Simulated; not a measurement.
# HfN/AlN/NbN: conductance against the thickness of the layer, part 3 of 7

Wanted: T(E), the conductance and its decay constant for HfN/AlN/NbN. The lower electrode is HfN rock salt(111), the upper one NbN rock salt(111); the barrier is AlN wurtzite(0001) (whole bilayers). In the first transport cell, after relaxation, the nearest pair of electrode and barrier is N–Al at 2.53 Å, at a slant, at the lower face and Nb–N at 2.09 Å, along the normal, at the upper one. All share a net of side 3.13 Å, which strains the lower electrode by -2.3 %, the upper one by +0.1 % and the barrier by +0.0 %, against typed lattice constants near PBE's. The first steps treat the bulk electrodes alone.

PBE DFT, plane waves, PAW files (the session's first sound run).

So far: The structure; Layer spacing of the electrode, electrode HfN rock salt(111); Layer spacing of the electrode, electrode NbN rock salt(111).

## Step 4: Relaxing the interfaces

System of this step: HfN/AlN/NbN. The cell holds 16 atoms: 2 Hf, 8 N, 4 Al and 2 Nb. Cell: a = 3.130 Å, b = 3.130 Å, c = 35.300 Å, α = 90.0°, β = 90.0°, γ = 120.0°. Vacuum lies along c.

Tunnelling depends exponentially on distance, so the interfaces are relaxed first. A short slab in vacuum serves: only the barrier and the layers next to it are taken over, and later cells can add or drop layers in the barrier's middle. The dipole correction removes the field that unlike faces would set up across the vacuum.

Input file input.yaml:

```yaml
crystal:
  lattice:
    - [3.13, 0.0, 0.0]
    - [-1.565, 2.7106595138, 0.0]
    - [0.0, 0.0, 35.3002241245]
  atoms:
    - { symbol: Hf, position: [0.33333333, 0.66666667, 0.2266274563] }
    - { symbol: "N", position: [0.66666667, 0.33333333, 0.2642650419] }
    - { symbol: Hf, position: [0.0, 0.0, 0.3019026275] }
    - { symbol: "N", position: [0.33333333, 0.66666667, 0.3395402131] }
    - { symbol: "N", position: [0.66666667, 0.33333333, 0.3707014883] }
    - { symbol: Al, position: [0.0, 0.0, 0.3874821183] }
    - { symbol: "N", position: [0.0, 0.0, 0.4418058527] }
    - { symbol: Al, position: [0.66666667, 0.33333333, 0.4585864827] }
    - { symbol: "N", position: [0.66666667, 0.33333333, 0.5129102172] }
    - { symbol: Al, position: [0.0, 0.0, 0.5296908472] }
    - { symbol: "N", position: [0.0, 0.0, 0.5840145816] }
    - { symbol: Al, position: [0.66666667, 0.33333333, 0.6007952116] }
    - { symbol: Nb, position: [0.0, 0.0, 0.6650474844] }
    - { symbol: "N", position: [0.33333333, 0.66666667, 0.7011558375] }
    - { symbol: Nb, position: [0.66666667, 0.33333333, 0.7372641906] }
    - { symbol: "N", position: [0.0, 0.0, 0.7733725437] }
kpoints:
  mp_grid: { grid: [8, 8, 1] }
scf:
  occupations: { method: fermi_dirac, width: 0.1 }
  max_iter: 150
hamiltonian:
  xc: pbe
efield:
  axis: 3
  dipole_correction: true
relax:
  f_tol: 0.04
  max_steps: 60
output:
  forces: true
```

Launch:

```
dft run input.yaml --threads 4 --pin off --max-ram 12288MiB --backend cpu --events-out ev --progress --plain --runs-dir out
```

Numbers of over 12 decimals in the logs are rounded to 6 here.

The log of the run:

```text
[...]
Crystal: 16 atoms, lattice volume = 299.500 Å³
Basis set: ecut = 420 eV, 5805 PW (Γ), exchange–correlation on 48×48×480 points (8 copies of the dense FFT grid, shifted against one another)
Bands: 81, of which v1, the nominal top of the filled ones, is band 65 counted from 1 (64 counted from 0)
Symmetry: 6 space group operations
[...]
k-points: 10 of 64 (time reversal used)
[...]
SCF iter   1: F=—  HF=-45779.336742 eV  |F-HF|=—  |Δ(HF+E_count)|=         —  Δρ=2.87e-2  dr2=5.70e1  ethr=1.77e-3  p=-0.088 e·Å  D=-5.34e-2 V/Å  ΔV_dip=1.89 eV  dr2_dipole=9.92e0  V_vac-E_F(+/−)=7.40/5.51 eV  ⟨swp⟩=8.0  Hψ=3966  notcnv=0  defer=13
efield: sawtooth ramp at fractional position 0.9500 (placed from the atoms, in the widest stretch of the axis that holds none; the zero of the levels goes with the place), width 0.1000; the density the first Hamiltonian is built on has a dipole p = -0.088 e·Å; the dipole correction subtracts the counter field D = -5.34e-2 V/Å, which shifts the + side's vacuum level by +1.89 eV against the − side's; the planar-averaged density in the ramp window peaks in size at 2.0e-4 e/Å³
[...]
SCF iter   2: F=—  HF=-45779.875137 eV  |F-HF|=—  |Δ(HF+E_count)|=   5.38e-1  Δρ=4.17e-2  dr2=2.03e2  ethr=1.77e-3  p=-0.148 e·Å  D=-8.93e-2 V/Å  ΔV_dip=3.15 eV  dr2_dipole=1.04e2  V_vac-E_F(+/−)=7.78/4.63 eV  ⟨swp⟩=3.3  Hψ=1253  notcnv=0  defer=34  recentre
[...]
SCF iter  11: F=-45778.649216 eV  HF=-45778.649222 eV  |F-HF|=6.68e-6  |Δ(HF+E_count)|=   5.06e-7  Δρ=3.52e-5  dr2=8.65e-6  ethr=3.08e-8  p=-0.127 e·Å  D=-7.69e-2 V/Å  ΔV_dip=2.71 eV  dr2_dipole=4.04e-7  V_vac-E_F(+/−)=7.30/4.58 eV  ⟨swp⟩=5.1  Hψ=3040  notcnv=0
SCF 1 converged in 11 iterations: F = -45778.649216 eV  dr2 = 8.65e-6
[...]
relax step   1: F+E_penalty+E_count = -45778.64921574 eV  Δ(F+E_penalty+E_count) = +0.000e0 eV  max|allowed force component| = 6.019e0 eV/Å  Δτ_max = 0.0000 Å  (11 SCF iters, dr2 threshold 4.00e-5 eV, accepted)
[...]
SCF iter   1: F=—  HF=-45782.122383 eV  |F-HF|=—  |Δ(HF+E_count)|=         —  Δρ=2.32e-2  dr2=1.98e1  ethr=3.10e-3  p=-0.127 e·Å  D=-7.69e-2 V/Å  ΔV_dip=2.71 eV  dr2_dipole=3.89e0  V_vac-E_F(+/−)=7.50/4.79 eV  ⟨swp⟩=5.5  Hψ=2219  notcnv=0  defer=13
efield: sawtooth ramp at fractional position 0.9500 (handed on by an earlier solve), width 0.1000; the density the first Hamiltonian is built on has a dipole p = -0.127 e·Å; the dipole correction subtracts the counter field D = -7.69e-2 V/Å, which shifts the + side's vacuum level by +2.71 eV against the − side's; the planar-averaged density in the ramp window peaks in size at 7.8e-6 e/Å³
[...]
SCF iter   2: F=—  HF=-45781.776640 eV  |F-HF|=—  |Δ(HF+E_count)|=   3.46e-1  Δρ=2.10e-2  dr2=4.66e0  ethr=3.10e-3  p=-0.028 e·Å  D=-1.72e-2 V/Å  ΔV_dip=0.61 eV  dr2_dipole=1.89e-1  V_vac-E_F(+/−)=5.13/4.52 eV  ⟨swp⟩=3.2  Hψ=1548  notcnv=0  defer=29
[...]
SCF iter   8: F=-45781.524978 eV  HF=-45781.525007 eV  |F-HF|=2.91e-5  |Δ(HF+E_count)|=   4.13e-5  Δρ=8.21e-5  dr2=4.24e-5  ethr=7.69e-8  p=-0.065 e·Å  D=-3.95e-2 V/Å  ΔV_dip=1.39 eV  dr2_dipole=3.64e-7  V_vac-E_F(+/−)=6.05/4.66 eV  ⟨swp⟩=3.3  Hψ=3430  notcnv=0
SCF 2 converged in 8 iterations: F = -45781.524978 eV  dr2 = 4.24e-5
relax step   2: F+E_penalty+E_count = -45781.52497794 eV  Δ(F+E_penalty+E_count) = -2.876e0 eV  max|allowed force component| = 4.785e0 eV/Å  Δτ_max = 0.1948 Å  (8 SCF iters, dr2 threshold 1.00e-4 eV, accepted)
SCF iter   1: F=—  HF=-45783.138873 eV  |F-HF|=—  |Δ(HF+E_count)|=         —  Δρ=2.00e-2  dr2=1.01e1  ethr=3.10e-3  p=-0.065 e·Å  D=-3.95e-2 V/Å  ΔV_dip=1.39 eV  dr2_dipole=1.57e-1  V_vac-E_F(+/−)=6.16/4.77 eV  ⟨swp⟩=4.9  Hψ=2068  notcnv=0  defer=12
[...]
SCF iter   7: F=-45782.787043 eV  HF=-45782.787077 eV  |F-HF|=3.38e-5  |Δ(HF+E_count)|=   4.54e-6  Δρ=7.85e-5  dr2=3.76e-5  ethr=7.69e-8  p=-0.038 e·Å  D=-2.32e-2 V/Å  ΔV_dip=0.82 eV  dr2_dipole=1.07e-5  V_vac-E_F(+/−)=5.53/4.71 eV  ⟨swp⟩=3.3  Hψ=3161  notcnv=0
SCF 3 converged in 7 iterations: F = -45782.787043 eV  dr2 = 3.76e-5
[...]
relax step   3: F+E_penalty+E_count = -45782.78704346 eV  Δ(F+E_penalty+E_count) = -1.262e0 eV  max|allowed force component| = 1.508e0 eV/Å  Δτ_max = 0.1949 Å  (7 SCF iters, dr2 threshold 1.00e-4 eV, accepted)
[... from here on, the SCF cycles and remarks between the steps are left out ...]
relax step   4: F+E_penalty+E_count = -45783.33102208 eV  Δ(F+E_penalty+E_count) = -5.440e-1 eV  max|allowed force component| = 8.439e-1 eV/Å  Δτ_max = 0.1945 Å  (8 SCF iters, dr2 threshold 1.00e-4 eV, accepted)
relax step   5: F+E_penalty+E_count = -45783.66924858 eV  Δ(F+E_penalty+E_count) = -3.382e-1 eV  max|allowed force component| = 5.472e-1 eV/Å  Δτ_max = 0.2000 Å  (9 SCF iters, dr2 threshold 7.08e-5 eV, accepted)
relax step   6: F+E_penalty+E_count = -45783.79423963 eV  Δ(F+E_penalty+E_count) = -1.250e-1 eV  max|allowed force component| = 8.466e-1 eV/Å  Δτ_max = 0.2000 Å  (10 SCF iters, dr2 threshold 9.37e-5 eV, accepted)
relax step   7: F+E_penalty+E_count = -45783.78724657 eV  Δ(F+E_penalty+E_count) = +6.993e-3 eV  max|allowed force component| = 1.203e0 eV/Å  Δτ_max = 0.1747 Å  (8 SCF iters, dr2 threshold 1.00e-4 eV, rejected (line search))
relax step   8: F+E_penalty+E_count = -45783.85715454 eV  Δ(F+E_penalty+E_count) = -6.291e-2 eV  max|allowed force component| = 3.844e-1 eV/Å  Δτ_max = 0.0850 Å  (14 SCF iters, accepted)
relax step   9: F+E_penalty+E_count = -45783.89135808 eV  Δ(F+E_penalty+E_count) = -3.420e-2 eV  max|allowed force component| = 2.906e-1 eV/Å  Δτ_max = 0.1000 Å  (9 SCF iters, dr2 threshold 3.05e-5 eV, accepted)
relax step  10: F+E_penalty+E_count = -45783.93804742 eV  Δ(F+E_penalty+E_count) = -4.669e-2 eV  max|allowed force component| = 2.196e-1 eV/Å  Δτ_max = 0.1458 Å  (9 SCF iters, dr2 threshold 1.74e-5 eV, accepted)
relax step  11: F+E_penalty+E_count = -45784.08920397 eV  Δ(F+E_penalty+E_count) = -1.512e-1 eV  max|allowed force component| = 6.505e-1 eV/Å  Δτ_max = 0.1905 Å  (8 SCF iters, dr2 threshold 2.75e-5 eV, accepted)
relax step  12: F+E_penalty+E_count = -45784.31014723 eV  Δ(F+E_penalty+E_count) = -2.209e-1 eV  max|allowed force component| = 7.152e-1 eV/Å  Δτ_max = 0.1915 Å  (9 SCF iters, dr2 threshold 1.00e-4 eV, accepted)
relax step  13: F+E_penalty+E_count = -45784.37255450 eV  Δ(F+E_penalty+E_count) = -6.241e-2 eV  max|allowed force component| = 4.334e-1 eV/Å  Δτ_max = 0.0895 Å  (9 SCF iters, dr2 threshold 1.00e-4 eV, accepted)
relax step  14: F+E_penalty+E_count = -45784.43837420 eV  Δ(F+E_penalty+E_count) = -6.582e-2 eV  max|allowed force component| = 3.935e-1 eV/Å  Δτ_max = 0.1943 Å  (8 SCF iters, dr2 threshold 6.90e-5 eV, accepted)
relax step  15: F+E_penalty+E_count = -45784.63057199 eV  Δ(F+E_penalty+E_count) = -1.922e-1 eV  max|allowed force component| = 8.241e-1 eV/Å  Δτ_max = 0.1957 Å  (8 SCF iters, dr2 threshold 5.68e-5 eV, accepted)
relax step  16: F+E_penalty+E_count = -45784.96498106 eV  Δ(F+E_penalty+E_count) = -3.344e-1 eV  max|allowed force component| = 1.202e0 eV/Å  Δτ_max = 0.1942 Å  (7 SCF iters, dr2 threshold 1.00e-4 eV, accepted)
relax step  17: F+E_penalty+E_count = -45785.41882436 eV  Δ(F+E_penalty+E_count) = -4.538e-1 eV  max|allowed force component| = 1.322e0 eV/Å  Δτ_max = 0.1943 Å  (7 SCF iters, dr2 threshold 1.00e-4 eV, accepted)
relax step  18: F+E_penalty+E_count = -45785.86031237 eV  Δ(F+E_penalty+E_count) = -4.415e-1 eV  max|allowed force component| = 8.835e-1 eV/Å  Δτ_max = 0.1948 Å  (7 SCF iters, dr2 threshold 1.00e-4 eV, accepted)
relax step  19: F+E_penalty+E_count = -45786.17055652 eV  Δ(F+E_penalty+E_count) = -3.102e-1 eV  max|allowed force component| = 8.598e-1 eV/Å  Δτ_max = 0.1910 Å  (7 SCF iters, dr2 threshold 1.00e-4 eV, accepted)
relax step  20: F+E_penalty+E_count = -45786.11904151 eV  Δ(F+E_penalty+E_count) = +5.152e-2 eV  max|allowed force component| = 1.311e0 eV/Å  Δτ_max = 0.1947 Å  (8 SCF iters, dr2 threshold 1.00e-4 eV, rejected (line search))
relax step  21: F+E_penalty+E_count = -45786.24170301 eV  Δ(F+E_penalty+E_count) = -7.115e-2 eV  max|allowed force component| = 1.425e-1 eV/Å  Δτ_max = 0.0941 Å  (10 SCF iters, accepted)
SCF iter   1: F=—  HF=-45786.250692 eV  |F-HF|=—  |Δ(HF+E_count)|=         —  Δρ=2.67e-3  dr2=1.04e-1  ethr=1.52e-3  p=-0.064 e·Å  D=-3.88e-2 V/Å  ΔV_dip=1.37 eV  dr2_dipole=6.85e-2  V_vac-E_F(+/−)=5.88/4.51 eV  ⟨swp⟩=2.8  Hψ=1239  notcnv=0  defer=34
[...]
SCF iter   9: F=-45786.245287 eV  HF=-45786.245287 eV  |F-HF|=4.16e-9  |Δ(HF+E_count)|=   1.00e-7  Δρ=2.58e-6  dr2=5.48e-8  ethr=7.69e-11  p=-0.065 e·Å  D=-3.93e-2 V/Å  ΔV_dip=1.39 eV  dr2_dipole=1.08e-8  V_vac-E_F(+/−)=5.88/4.49 eV  ⟨swp⟩=5.7  Hψ=3097  notcnv=0
SCF 22 converged in 9 iterations: F = -45786.245287 eV  dr2 = 5.48e-8
relax step  22: F+E_penalty+E_count = -45786.24528699 eV  Δ(F+E_penalty+E_count) = -3.584e-3 eV  max|allowed force component| = 1.742e-2 eV/Å  Δτ_max = 0.0287 Å  (9 SCF iters, accepted)
SCF converged after 9 iterations
Free energy (F): -45786.245287 eV
[...]
Internal energy: -45786.064603 eV  (E = F + TS)
E sigma→0 (E₀):  -45786.154945 eV
Entropy (-TS):   -0.180684 eV (-11.293 meV/atom)
Fermi energy:    6.595887 eV
Dipole field:    D = -0.039230 V/Å  (p = -0.064931 e·Å, saw-weighted, corrected)
Work function:   Φ+ = 5.8811 eV   Φ− = 4.4963 eV
Levels:          The Fermi level and band energies are counted from a zero that moves with the ramp; work functions are not
[...]
--- Forces (eV/Å), atoms counted from 1 ---
  atom   1  Hf     0.00000000    -0.00000000     0.01428218
  atom   2  N      0.00000000     0.00000000    -0.01219627
  atom   3  Hf     0.00000000    -0.00000000    -0.01666451
  atom   4  N      0.00000000     0.00000000     0.01049297
  atom   5  N     -0.00000000    -0.00000000     0.00832378
  atom   6  Al     0.00000000     0.00000000    -0.00381444
  atom   7  N     -0.00000000     0.00000000     0.00286265
  atom   8  Al     0.00000000    -0.00000000    -0.01641399
  atom   9  N      0.00000000     0.00000000    -0.01024848
  atom  10  Al     0.00000000     0.00000000     0.01684512
  atom  11  N      0.00000000     0.00000000    -0.00134207
  atom  12  Al     0.00000000    -0.00000000     0.01528600
  atom  13  Nb    -0.00000000    -0.00000000    -0.00819901
  atom  14  N      0.00000000     0.00000000    -0.01075212
  atom  15  Nb    -0.00000000    -0.00000000     0.01741692
  atom  16  N      0.00000000    -0.00000000    -0.00598169
  max |Σ_I F_I| component: 1.03e-4 eV/Å
--- Relaxed structure (22 steps of the walk, 20 accepted, 0 SCFs on fresh bases) ---
  F+E_penalty+E_count = -45786.24528699 eV   max|allowed force component| = 1.742e-2 eV/Å
  atoms:
    - { symbol: Hf, position: [0.333333, 0.666667, 0.214971] }
    - { symbol: N, position: [0.666667, 0.333333, 0.253273] }
    - { symbol: Hf, position: [-4.995785094607369e-17, 3.469446951953614e-17, 0.292137] }
    - { symbol: N, position: [0.333333, 0.666667, 0.325489] }
    - { symbol: N, position: [0.666667, 0.333333, 0.393674] }
    - { symbol: Al, position: [-5.253377539559087e-17, 3.4694469519536154e-17, 0.375659] }
    - { symbol: N, position: [-8.647696683278464e-18, 3.469446951953614e-17, 0.465033] }
    - { symbol: Al, position: [0.666667, 0.333333, 0.447292] }
    - { symbol: N, position: [0.666667, 0.333333, 0.536355] }
    - { symbol: Al, position: [-5.1543216760649923e-17, 3.469446951953614e-17, 0.518659] }
    - { symbol: N, position: [-9.240803860958322e-18, 3.469446951953614e-17, 0.606768] }
    - { symbol: Al, position: [0.666667, 0.333333, 0.590098] }
    - { symbol: Nb, position: [-3.668202932988494e-17, 3.4694469519536136e-17, 0.665885] }
    - { symbol: N, position: [0.333333, 0.666667, 0.702611] }
    - { symbol: Nb, position: [0.666667, 0.333333, 0.740796] }
    - { symbol: N, position: [-4.6381921196734066e-17, 3.4694469519536123e-17, 0.766463] }
```

Wall time 2.3 min (4 threads of Arm Neoverse V1, shared host); peak memory 0.91 GiB; 8.9 min of CPU time.

Relaxation path:

| step | energy less that of the first step (eV) | largest force component (eV/Å) |
| --- | --- | --- |
| 1 | 0.0000 | 6.0192 |
| 2 | -2.8758 | 4.7853 |
| 3 | -4.1378 | 1.5082 |
| 4 | -4.6818 | 0.8439 |
| 5 | -5.0200 | 0.5472 |
| 6 | -5.1450 | 0.8466 |
| 7 | -5.1380 | 1.2032 |
| 8 | -5.2079 | 0.3844 |
| 9 | -5.2421 | 0.2906 |
| 10 | -5.2888 | 0.2196 |
| 11 | -5.4400 | 0.6505 |
| 12 | -5.6609 | 0.7152 |
| 13 | -5.7233 | 0.4334 |
| 14 | -5.7892 | 0.3935 |
| 15 | -5.9814 | 0.8241 |
| 16 | -6.3158 | 1.2024 |
| 17 | -6.7696 | 1.3217 |
| 18 | -7.2111 | 0.8835 |
| 19 | -7.5213 | 0.8598 |
| 20 | -7.4698 | 1.3107 |
| 21 | -7.5925 | 0.1425 |
| 22 | -7.5961 | 0.0174 |

Relaxation steps 7, 20 were tried and not accepted.

The run keeps the 6 symmetry operations that it works with, so distortions that break them were not tested.

The atoms that moved most (Å):

| atom | dx | dy | dz | length |
| --- | --- | --- | --- | --- |
| N9 | 0.000 | 0.000 | 0.828 | 0.828 |
| N7 | 0.000 | 0.000 | 0.820 | 0.820 |
| N5 | 0.000 | 0.000 | 0.811 | 0.811 |
| N11 | 0.000 | 0.000 | 0.803 | 0.803 |
| N4 | 0.000 | 0.000 | -0.496 | 0.496 |
| Al6 | 0.000 | 0.000 | -0.417 | 0.417 |
| Hf1 | 0.000 | 0.000 | -0.411 | 0.411 |
| Al8 | 0.000 | 0.000 | -0.399 | 0.399 |

Numbers from this step:

| Item | Value |
| --- | --- |
| free energy | -45786.2453 eV |
| Fermi energy | 6.596 eV |

The largest force component on a free atom ends at 0.017 eV/Å. At one or more of this run's solves the program warned of density in the dipole ramp over its bound, where dipole, forces and levels can be off.

(Part 3 of 7 ends here.)

[Logs are printed without paths, hosts, clocks, repeated set-up lines and the standing remarks that a program may print on its own settings, such as how far it seeks lower states.]

[Hosts, paths, dates, database ids (printed as entryN), source tags and the programs' standing remarks are cut or masked in the printed files.]
